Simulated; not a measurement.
**Simulated STM of Al(110)-(1x3) missing row**

What would an STM show on Al(110)-(1x3) missing row at several biases?

Program: an electronic-structure code. Level of theory: plane-wave DFT, PBE, built-in PAW, in the first sound run; inputs show where later runs differ. Results are calculated unless marked as measured.

Most raw output is cut from this account.

### Step 1. The starting structure

The cell holds 14 atoms: 14 Al. Cell: a = 12.150 Å, b = 2.864 Å, c = 22.728 Å, α = 90.0°, β = 90.0°, γ = 90.0°. Vacuum lies along c.

### Step 2. Relaxing the slab

The structure is relaxed first, because levels and dipoles at a surface follow the positions of the outer atoms.

The input, input.yaml:

```yaml
crystal:
  lattice:
    - [12.15, 0.0, 0.0]
    - [0.0, 2.8637824638, 0.0]
    - [0.0, 0.0, 22.7275649276]
  atoms:
    - { symbol: Al, position: [0.0, 0.0, 0.3739951916] }
    - { symbol: Al, position: [0.33333333, 0.0, 0.3739951916] }
    - { symbol: Al, position: [0.66666667, 0.0, 0.3739951916] }
    - { symbol: Al, position: [0.16666667, 0.5, 0.4369975958] }
    - { symbol: Al, position: [0.5, 0.5, 0.4369975958] }
    - { symbol: Al, position: [0.83333333, 0.5, 0.4369975958] }
    - { symbol: Al, position: [0.0, 0.0, 0.5] }
    - { symbol: Al, position: [0.33333333, 0.0, 0.5] }
    - { symbol: Al, position: [0.66666667, 0.0, 0.5] }
    - { symbol: Al, position: [0.16666667, 0.5, 0.5630024042] }
    - { symbol: Al, position: [0.5, 0.5, 0.5630024042] }
    - { symbol: Al, position: [0.83333333, 0.5, 0.5630024042] }
    - { symbol: Al, position: [0.0, 0.0, 0.6260048084] }
    - { symbol: Al, position: [0.33333333, 0.0, 0.6260048084] }
kpoints:
  mp_grid: { grid: [3, 10, 1] }
hamiltonian:
  xc: pbe
scf:
  occupations: { method: fermi_dirac, width: 0.1 }
  convergence: { dr2_threshold: 1.0e-08 }
efield:
  axis: 3
  dipole_correction: true
  ramp_position: 0.97
  ramp_width: 0.06
relax:
  f_tol: 0.015
  max_steps: 90
  constraints: [{ sites: [0, 1, 2, 3, 4, 5] }]
output:
  write_potential: true
  write_density: true
  volumetric_format: npy
```

The run is started by

```bash
$ dft run input.yaml --threads 2 --pin off --max-ram 3072MiB --backend cpu --events-out ev --progress --plain --runs-dir out
```

It took 53 s on 2 threads of Arm Neoverse V2, shared host; peak memory 0.88 GiB.

Step by step:

```
step  energy less that of the first step (eV)  largest force component (eV/Å)
   1                                   0.0000                          0.3761
   2                                  -0.0513                          0.1942
   3                                  -0.0685                          0.0303
   4                                  -0.0687                          0.0062
```

Forces are held to the 4 operations that the run works with; a distortion that breaks them can't arise in this run.

The atoms that moved most (Å):

```
atom      dx     dy      dz  length
Al14   0.024  0.000  -0.144   0.146
Al13  -0.024  0.000  -0.144   0.146
 Al9   0.000  0.000   0.067   0.067
Al11   0.035  0.000  -0.055   0.065
Al12  -0.035  0.000  -0.055   0.065
 Al7   0.007  0.000  -0.053   0.054
 Al8  -0.007  0.000  -0.053   0.054
Al10   0.000  0.000  -0.028   0.028
```

This step gave:

```
energy at zero smearing        : -7520.8816 eV
work function, upper face      : 3.956 eV
work function, lower face      : 4.012 eV
dipole along the normal        : 0.01093 e·Å
step between the vacuum levels : -0.05686 eV
```

The relaxation took 4 steps and lowered the energy by 0.069 eV; the largest force on the free atoms ends at 0.0062 eV/Å.

The work function of the upper face is 3.96 eV.

### Step 3. Band densities for the images

This step: plane-wave DFT, PBE, built-in PAW; Tersoff-Hamann images.

In the Tersoff-Hamann model the current follows the density of the states between the Fermi level and the bias, at the tip's place. That density is a faint tail, so the mesh is dense, empty bands are added and converged tightly, and narrow windows give the spectrum.

The input, input.yaml:

```yaml
crystal:
  lattice:
    - [12.15, 0.0, 0.0]
    - [0.0, 2.8637824638, 0.0]
    - [0.0, 0.0, 22.7275649276]
  atoms:
    - { symbol: Al, position: [1.7e-09, 0.0, 0.3739951916] }
    - { symbol: Al, position: [0.3333333317, 0.0, 0.3739951916] }
    - { symbol: Al, position: [0.6666666667, 0.0, 0.3739951916] }
    - { symbol: Al, position: [0.1666666667, 0.5, 0.4369975958] }
    - { symbol: Al, position: [0.5000000017, 0.5, 0.4369975958] }
    - { symbol: Al, position: [0.8333333317, 0.5, 0.4369975958] }
    - { symbol: Al, position: [0.0005587704, 0.0, 0.4976548439] }
    - { symbol: Al, position: [0.3327745629, 0.0, 0.4976548439] }
    - { symbol: Al, position: [0.6666666667, 0.0, 0.5029292741] }
    - { symbol: Al, position: [0.1666666667, 0.5, 0.5617715986] }
    - { symbol: Al, position: [0.5028526401, 0.5, 0.5605648916] }
    - { symbol: Al, position: [0.8304806933, 0.5, 0.5605648916] }
    - { symbol: Al, position: [-0.00198052, 0.0, 0.6196785535] }
    - { symbol: Al, position: [0.3353138534, 0.0, 0.6196785535] }
kpoints:
  mp_grid: { grid: [6, 20, 1] }
hamiltonian:
  xc: pbe
scf:
  occupations: { method: fermi_dirac, width: 0.05 }
  convergence: { dr2_threshold: 1.0e-09 }
  n_extra_bands: 28
efield:
  axis: 3
  dipole_correction: true
  ramp_position: 0.97
  ramp_width: 0.06
output:
  band_densities:
    - { e_range: [-0.3, 0] }
    - { e_range: [-1.0, 0] }
    - { e_range: [-2.0, 0] }
    - { e_range: [0, 0.3] }
    - { e_range: [0, 1.0] }
    - { e_range: [0, 2.0] }
    - { e_range: [-2.0, -1.8] }
    - { e_range: [-1.8, -1.6] }
    - { e_range: [-1.6, -1.4] }
    - { e_range: [-1.4, -1.2] }
    - { e_range: [-1.2, -1.0] }
    - { e_range: [-1.0, -0.8] }
    - { e_range: [-0.8, -0.6] }
    - { e_range: [-0.6, -0.4] }
    - { e_range: [-0.4, -0.2] }
    - { e_range: [-0.2, 0.0] }
    - { e_range: [0.0, 0.2] }
    - { e_range: [0.2, 0.4] }
    - { e_range: [0.4, 0.6] }
    - { e_range: [0.6, 0.8] }
    - { e_range: [0.8, 1.0] }
    - { e_range: [1.0, 1.2] }
    - { e_range: [1.2, 1.4] }
    - { e_range: [1.4, 1.6] }
    - { e_range: [1.6, 1.8] }
    - { e_range: [1.8, 2.0] }
  band_residual_tolerance: 0.0001
  dos: { projected: true, e_range: [-5, 4] }
  write_potential: true
  write_density: true
  volumetric_format: npy
```

It took 1.9 min on 2 threads; peak memory 2.1 GiB.

Numbers from this step:

| Item | Value |
| --- | --- |
| energy at zero smearing | -7520.8432 eV |
| work function, upper face | 3.967 eV |
| work function, lower face | 4.021 eV |
| dipole along the normal | 0.01026 e·Å |
| decay constant at -0.3 V | 1.113 Å⁻¹ |
| decay constant at -1 V | 1.112 Å⁻¹ |
| decay constant at -2 V | 1.152 Å⁻¹ |
| decay constant at +0.3 V | 1.143 Å⁻¹ |
| decay constant at +1 V | 1.002 Å⁻¹ |
| decay constant at +2 V | 0.9680 Å⁻¹ |
| step between the vacuum levels | -0.05336 eV |

Tip height over the top atom over a1 and a2. Constant current at the density 3.575e-07 e/Å^3, sample bias +0.3 V.

Ten even steps from '_' (4.11 Å) to '@' (5.32 Å):
```
@@@@@@@@@@@@@@@@@@@@@@%%####**==--::..______..::--==**####%%
%%@@@@@@@@@@@@@@@@@@%%%%##****==--::..______..::--==****##%%
%%@@@@@@@@@@@@@@@@@@%%%%##**++==--::..______..::--==++**##%%
%%@@@@@@@@@@@@@@@@@@%%%%##**++==--::..______..::--==++**##%%
%%@@@@@@@@@@@@@@@@@@%%%%##**++==--::..______..::--==++**##%%
%%@@@@@@@@@@@@@@@@@@%%%%##**++==--::..______..::--==++**##%%
%%%%@@@@@@@@@@@@@@%%%%####**++==--::..______..::--==++**####
%%%%@@@@@@@@@@@@@@%%%%####**++==--::..______..::--==++**####
%%%%@@@@@@@@@@@@@@%%%%####**++==--....______....--==++**####
%%%%@@@@@@@@@@@@@@%%%%####**++==--..__________..--==++**####
%%%%@@@@@@@@@@@@@@%%%%####**++==--....______....--==++**####
%%%%@@@@@@@@@@@@@@%%%%####**++==--::..______..::--==++**####
%%%%@@@@@@@@@@@@@@%%%%####**++==--::..______..::--==++**####
%%@@@@@@@@@@@@@@@@@@%%%%##**++==--::..______..::--==++**##%%
%%@@@@@@@@@@@@@@@@@@%%%%##**++==--::..______..::--==++**##%%
%%@@@@@@@@@@@@@@@@@@%%%%##**++==--::..______..::--==++**##%%
%%@@@@@@@@@@@@@@@@@@%%%%##**++==--::..______..::--==++**##%%
%%@@@@@@@@@@@@@@@@@@%%%%##****==--::..______..::--==****##%%
@@@@@@@@@@@@@@@@@@@@@@%%####**==--::..______..::--==**####%%
@@@@@@@@@@@@@@@@@@@@@@%%####**==--::..______..::--==**####%%
```
Columns: a1 from 0 to 0.967; rows upwards: a2 from 0 to 0.95.

Tip height over the top atom over a1 and a2. Constant current at the density 5.434e-04 e/Å^3, sample bias +1 V.

Ten even steps from '_' (1.79 Å) to '@' (3.34 Å):
```
@@@@@@%%######%%@@@@@@@@@@@@##**==--..______..--==**##@@@@@@
@@@@@@%%######%%@@@@@@@@@@%%##**==--..______..--==**##%%@@@@
@@@@%%%%######%%%%@@@@@@@@%%##**==::..______..::==**##%%@@@@
@@@@%%%%######%%%%@@@@@@@@%%##**==::..______..::==**##%%@@@@
@@@@%%%%##**##%%%%@@@@@@@@%%##**==::..______..::==**##%%@@@@
@@@@%%####**####%%@@@@@@@@%%##**==::..______..::==**##%%@@@@
@@@@%%####**####%%@@@@@@@@%%##**==::..______..::==**##%%@@@@
@@@@%%##******##%%@@@@@@@@%%##**==::..______..::==**##%%@@@@
@@@@%%##******##%%@@@@@@@@%%##**==::..______..::==**##%%@@@@
@@@@%%##******##%%@@@@@@@@%%##**==::..______..::==**##%%@@@@
@@@@%%##******##%%@@@@@@@@%%##**==::..______..::==**##%%@@@@
@@@@%%##******##%%@@@@@@@@%%##**==::..______..::==**##%%@@@@
@@@@%%####**####%%@@@@@@@@%%##**==::..______..::==**##%%@@@@
@@@@%%####**####%%@@@@@@@@%%##**==::..______..::==**##%%@@@@
@@@@%%%%##**##%%%%@@@@@@@@%%##**==::..______..::==**##%%@@@@
@@@@%%%%######%%%%@@@@@@@@%%##**==::..______..::==**##%%@@@@
@@@@%%%%######%%%%@@@@@@@@%%##**==::..______..::==**##%%@@@@
@@@@@@%%######%%@@@@@@@@@@%%##**==--..______..--==**##%%@@@@
@@@@@@%%######%%@@@@@@@@@@@@##**==--..______..--==**##@@@@@@
@@@@@@%%######%%@@@@@@@@@@@@##**==--..______..--==**##@@@@@@
```
Columns: a1 from 0 to 0.967; rows upwards: a2 from 0 to 0.95.

Tip height over the top atom over a1 and a2. Constant current at the density 2.263e-05 e/Å^3, sample bias +2 V.

Ten even steps from '0' (4.33 Å) to '9' (5.21 Å):
```
999887889999987653100013567899
999887889999987653100013567899
999887889999987653100013567899
999887889999987653100013567899
999887889999987643100013467899
999887889999987643100013467899
999887889999987643100013467899
999877789999987643100013467899
999877789999987643100013467899
999877789999987643100013467899
999877789999987643100013467899
999877789999987643100013467899
999887889999987643100013467899
999887889999987643100013467899
999887889999987643100013467899
999887889999987653100013567899
999887889999987653100013567899
999887889999987653100013567899
999887889999987653100013567899
999887889999987653100013567899
```
Columns: a1 from 0 to 0.967; rows upwards: a2 from 0 to 0.95.

Tip height over the top atom over a1 and a2. Constant current at the density 3.315e-06 e/Å^3, sample bias -2 V.

Values in Å, 12 rows by 16 columns, each cell a mean:
```
5.24 5.24 5.21 5.21 5.24 5.24 5.14 4.93 4.55 4.04 3.62 3.66 4.11 4.61 4.96 5.16
5.24 5.24 5.20 5.21 5.24 5.23 5.14 4.93 4.55 4.03 3.62 3.66 4.11 4.61 4.96 5.16
5.24 5.23 5.20 5.21 5.24 5.23 5.14 4.93 4.55 4.03 3.62 3.66 4.11 4.61 4.95 5.16
5.24 5.23 5.20 5.20 5.24 5.23 5.14 4.92 4.54 4.03 3.62 3.66 4.10 4.60 4.95 5.15
5.24 5.23 5.20 5.20 5.23 5.23 5.13 4.92 4.54 4.02 3.62 3.66 4.10 4.60 4.95 5.15
5.24 5.23 5.20 5.20 5.23 5.23 5.13 4.92 4.54 4.02 3.62 3.66 4.10 4.60 4.95 5.15
5.24 5.23 5.20 5.20 5.23 5.23 5.13 4.92 4.54 4.02 3.62 3.66 4.10 4.60 4.95 5.15
5.24 5.23 5.20 5.20 5.23 5.23 5.14 4.92 4.54 4.03 3.62 3.66 4.10 4.60 4.95 5.15
5.24 5.23 5.20 5.21 5.24 5.23 5.14 4.92 4.55 4.03 3.62 3.66 4.11 4.60 4.95 5.15
5.24 5.24 5.20 5.21 5.24 5.23 5.14 4.93 4.55 4.03 3.62 3.66 4.11 4.61 4.96 5.16
5.24 5.24 5.21 5.21 5.24 5.24 5.14 4.93 4.55 4.04 3.62 3.66 4.11 4.61 4.96 5.16
5.24 5.24 5.21 5.21 5.24 5.24 5.14 4.93 4.55 4.04 3.62 3.66 4.12 4.61 4.96 5.16
```
Columns: a1 from 0 to 0.967; rows upwards: a2 from 0 to 0.95.

Density over a1 and a2. Constant height 5 Å over the top atom, sample bias -0.3 V.

Ten even steps from '_' (0.04 × 1e-6 e/Å³) to '@' (1.26 × 1e-6 e/Å³):
```
@@@@@@@@@@@@@@@@@@@@@@%%##++--::..______________..::--++##%%
@@@@@@@@@@@@@@@@@@@@@@%%##++--::..______________..::--++##%%
@@@@@@@@@@@@@@@@@@@@@@%%##++--::..______________..::--++##%%
@@@@@@@@@@@@@@@@@@@@@@%%##++--::..______________..::--++##%%
@@@@@@@@@@%%@@@@@@@@@@%%**++--::..______________..::--++**%%
@@@@@@@@@@%%@@@@@@@@@@%%**++--::..______________..::--++**%%
@@@@@@@@@@%%@@@@@@@@@@%%**++--::..______________..::--++**%%
@@@@@@@@%%%%%%@@@@@@@@%%**++--::..______________..::--++**%%
@@@@@@@@%%%%%%@@@@@@@@%%**++--::..______________..::--++**%%
@@@@@@@@%%%%%%@@@@@@@@%%**++--::..______________..::--++**%%
@@@@@@@@%%%%%%@@@@@@@@%%**++--::..______________..::--++**%%
@@@@@@@@%%%%%%@@@@@@@@%%**++--::..______________..::--++**%%
@@@@@@@@@@%%@@@@@@@@@@%%**++--::..______________..::--++**%%
@@@@@@@@@@%%@@@@@@@@@@%%**++--::..______________..::--++**%%
@@@@@@@@@@%%@@@@@@@@@@%%**++--::..______________..::--++**%%
@@@@@@@@@@@@@@@@@@@@@@%%##++--::..______________..::--++##%%
@@@@@@@@@@@@@@@@@@@@@@%%##++--::..______________..::--++##%%
@@@@@@@@@@@@@@@@@@@@@@%%##++--::..______________..::--++##%%
@@@@@@@@@@@@@@@@@@@@@@%%##++--::..______________..::--++##%%
@@@@@@@@@@@@@@@@@@@@@@%%##++--::..______________..::--++##%%
```
Columns: a1 from 0 to 0.967; rows upwards: a2 from 0 to 0.95.

Local density of states 4 A over the top atom against energy, zero at the Fermi level; values in e/(Å³ eV):

```
energy (eV)  mean over the cell  over Al (atom 13)
      -1.90              7.8e-6             1.5e-5
      -1.70              6.8e-6             1.4e-5
      -1.50              6.0e-6             1.2e-5
      -1.30              4.8e-6             1.0e-5
      -1.10              5.1e-6             1.2e-5
      -0.90              7.4e-6             1.7e-5
      -0.70              4.9e-5             9.8e-5
      -0.50              2.8e-5             5.6e-5
      -0.30              3.1e-5             5.8e-5
      -0.10              2.2e-5             4.4e-5
       0.10              5.5e-6             1.4e-5
       0.30              3.5e-5             5.7e-5
       0.50              1.1e-4             2.0e-4
       0.70              9.1e-5             1.6e-4
       0.90              1.4e-4             2.3e-4
       1.10              8.6e-5             1.5e-4
       1.30              4.9e-5             8.3e-5
       1.50              1.1e-4             1.8e-4
       1.70              9.1e-5             1.7e-4
       1.90              8.6e-5             1.6e-4
```

States from 0 to 1 eV. Planar mean of the window's density against height over the top atom:

```
height over the top atom (Å)  planar mean of the window's density (e/Å³)
                        1.50                                     0.00826
                        1.75                                     0.00551
                        2.00                                     0.00356
                        2.25                                     0.00225
                        2.50                                     0.00141
                        2.75                                      8.8e-4
                        3.00                                      5.4e-4
                        3.25                                      3.3e-4
                        3.50                                      2.0e-4
                        3.75                                      1.2e-4
                        4.00                                      7.5e-5
                        4.25                                      4.6e-5
                        4.50                                      2.7e-5
                        4.75                                      1.6e-5
                        5.00                                      9.9e-6
                        5.25                                      5.9e-6
                        5.50                                      3.6e-6
                        5.75                                      2.1e-6
                        6.00                                      1.3e-6
                        6.25                                      7.8e-7
                        6.50                                      4.7e-7
                        6.75                                      2.9e-7
                        7.00                                      1.8e-7
```

Projected DOS per atom over height of the atomic layer and energy from the Fermi level. Layers: Al3 Al3 Al3 Al3 Al2 from below.

Ten even steps from '_' (0.260 states/eV) to '@' (0.740 states/eV), each cell a mean:
```
**======##
##--++==##
##====++**
++----++==
**----==++
##======##
**::::==++
@@--====@@
%%----==@@
--..__::--
==::..--==
##::::==**
::______..
==::--::==
==..::::==
##======##
::::..::--
--::..::==
....__..__
__..______
__......__
__________
```
Columns: height of the atomic layer (Å) from 8.5 to 14.1; rows upwards: energy from the Fermi level (eV) from -4.97 to 3.92.

Band density in the ca plane at fractional y = 0.000, with atoms of Al within 0.2 Å of it.

Ten steps, logarithmic in the rise over the least value, from '0' (0.00 × 1e-2 Å⁻³) to '9' (1.12 × 1e-2 Å⁻³), each cell a mean:
```
00000012356899877999986689998777998754210000
00000001245789999998888888888889987643210000
00000001234567888888888888788888776432100000
00000001123456778888888888888876554321000000
00000001123456778888888888998875432110000000
00000001234678888888888999998765321000000000
00000001235789888988898899987654210000000000
00000001246798766888987679987543210000000000
00000001245789767888987689987643210000000000
00000001235688999988888999998754311000000000
00000001124567888888888899998765421100000000
00000001123456777888888888888876543210000000
00000001123566778888888888788877654321100000
00000001235678899988888888888888876542100000
00000011346799989999988889888888998653210000
00000012356899767899986578998766999754210000
00000012356899877899986578888877998754210000
00000012346789999988888888889999987643210000
00000001234678888888888888889988776532110000
00000001234566778888888888899887654432100000
00000001234567788888888888899887665432100000
00000001245678999888888888889998876543110000
00000012346899988988887788889988998653210000
00000012356899766899986578888767999754210000
```
Columns run along c (16.0 Å, from fractional 0.14 to 0.84 of the cell), rows up along a (12.2 Å). Atoms in or near the plane, at fractional coordinates: Al at (0.37, 0.00), Al at (0.37, 0.33), Al at (0.37, 0.67), Al at (0.50, 0.00), Al at (0.50, 0.33), Al at (0.50, 0.67), Al at (0.62, 0.00), Al at (0.62, 0.34).

(Part 1 of 2 ends here.)

[Logs are printed without paths, hosts, clocks, repeated set-up lines and the standing remarks that a program may print on its own settings, such as how far it seeks lower states.]

[Hosts, paths, dates, database ids (printed as entryN), source tags and the programs' standing remarks are cut or masked in the printed files.]
